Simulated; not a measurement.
# Ru(0001) + 2 layers Re(0001) / 5.0 Å vacuum / Ru(0001) under bias

Aim: the current through Ru(0001) + 2 layers Re(0001) / 5.0 Å vacuum / Ru(0001) against voltage, with the density solved under bias.

Main program and level: unnamed code; plane-wave DFT, PBE, PAW files; density and current solved under bias between two reservoirs (Landauer), atoms on ideal sites; PAW set soft_1.

The cell holds 26 atoms: 24 Ru and 2 Re. Its edges and angles: a = 2.706 Å, b = 2.706 Å, c = 70.652 Å, α = 90.0°, β = 90.0°, γ = 120.0°. It derives from Ru and Re. Regions: left lead, 14 atoms (12 Ru and 2 Re); right lead, 12 atoms (12 Ru). Vacuum lies along c.

- conductance at 0 V: 9.9e13 S/m²
- current density at -1 V: -7.65e13 A/m²
- current density at -0.5 V: -4.17e13 A/m²
- current density at 0.5 V: 5.51e13 A/m²
- current density at 1 V: 1.09e14 A/m²
- voltage drop at 1 V: 0.928 V

**Reading.** The junction passes 1.1e14 A/m² at 1 V and has a conductance of 9.9e13 S/m² at 0 V. With 0.081 G0 per surface cell the junction lies between tunnelling and contact. 92.8 % of the bias falls between the cuts in the two leads at 1 V, the rest at the reservoirs. From 0.5 to 1 V in size, I/V changes by a factor of 0.99 on the positive branch (near linear) and 0.92 on the negative one (near linear). At ±1 V the current is 1.4 times larger when the lower lead has the higher Fermi level, and the half mesh gives the same sense (1.6). The leads' potential fails to repeat by up to 82 meV, more than the few hundredths of an eV wanted. On every other k-point the current differs by up to 15 % (at -1 V), so the mesh isn't converged. Spin-orbit coupling is left out, which matters for Re. Re(0001) is compressed by 2.0 % in plane to fit Ru(0001), at its own atomic volume.

Q: Write an input and a launch command for the first run that leads to these results.

The input that was used:

Input file input.yaml:

```yaml
crystal:
  lattice:
    - [2.7058, 0.0, 0.0]
    - [-1.3529, 2.3432915376, 0.0]
    - [0.0, 0.0, 70.6523372908]
  atoms:
    - { symbol: Ru, position: [0.3333333333, 0.6666666667, 0.099076694] }
    - { symbol: Ru, position: [0.6666666667, 0.3333333333, 0.1293793008] }
    - { symbol: Ru, position: [0.3333333333, 0.6666666667, 0.1596819077] }
    - { symbol: Ru, position: [0.6666666667, 0.3333333333, 0.1899845145] }
    - { symbol: Ru, position: [0.3333333333, 0.6666666667, 0.2202871214] }
    - { symbol: Ru, position: [0.6666666667, 0.3333333333, 0.2505897282] }
    - { symbol: Ru, position: [0.3333333333, 0.6666666667, 0.2808923351] }
    - { symbol: Ru, position: [0.6666666667, 0.3333333333, 0.3111949419] }
    - { symbol: Ru, position: [0.3333333333, 0.6666666667, 0.3414975488] }
    - { symbol: Ru, position: [0.6666666667, 0.3333333333, 0.3718001556] }
    - { symbol: Ru, position: [0.3333333333, 0.6666666667, 0.4021027625] }
    - { symbol: Ru, position: [0.6666666667, 0.3333333333, 0.4324053693] }
    - { symbol: Re, position: [0.3333333333, 0.6666666667, 0.4639796364] }
    - { symbol: Re, position: [0.6666666667, 0.3333333333, 0.4968255636] }
    - { symbol: Ru, position: [0.6666666667, 0.3333333333, 0.5675946307] }
    - { symbol: Ru, position: [0.3333333333, 0.6666666667, 0.5978972375] }
    - { symbol: Ru, position: [0.6666666667, 0.3333333333, 0.6281998444] }
    - { symbol: Ru, position: [0.3333333333, 0.6666666667, 0.6585024512] }
    - { symbol: Ru, position: [0.6666666667, 0.3333333333, 0.6888050581] }
    - { symbol: Ru, position: [0.3333333333, 0.6666666667, 0.7191076649] }
    - { symbol: Ru, position: [0.6666666667, 0.3333333333, 0.7494102718] }
    - { symbol: Ru, position: [0.3333333333, 0.6666666667, 0.7797128786] }
    - { symbol: Ru, position: [0.6666666667, 0.3333333333, 0.8100154855] }
    - { symbol: Ru, position: [0.3333333333, 0.6666666667, 0.8403180923] }
    - { symbol: Ru, position: [0.6666666667, 0.3333333333, 0.8706206992] }
    - { symbol: Ru, position: [0.3333333333, 0.6666666667, 0.900923306] }
kpoints:
  mp_grid: { grid: [8, 8, 1] }
hamiltonian:
  xc: pbe
  pseudopotentials: { kind: paw, paw: { folder: soft_1 } }
scf:
  occupations: { method: fermi_dirac, width: 0.1 }
  max_iter: 80
output:
  current_voltage:
    leads: [[5, 7], [19, 21]]
    bias: [0.5, -0.5, 1.0, -1.0]
    kmesh: [18, 18]
    de: 0.036
    electrode_ends: [13, 14]
  write_potential: true
  write_density: true
  volumetric_format: npy
  elf: true
```

Started as:

```console
$ dft run input.yaml --threads 4 --pin off --max-ram 15360MiB --backend cpu --events-out ev --progress --plain --runs-dir out
```

Measured cost of a run of the study that this comes from (SCF and current under bias, PBE, ReRu12, 26 atoms, k-mesh 8×8×1, cutoff 420 eV): 23 min on 4 threads of Arm Neoverse V1, shared host.

[Logs are printed without paths, hosts, clocks, repeated set-up lines and the standing remarks that a program may print on its own settings, such as how far it seeks lower states.]

[Hosts, paths, dates, database ids (printed as entryN), source tags and the programs' standing remarks are cut or masked in the printed files.]
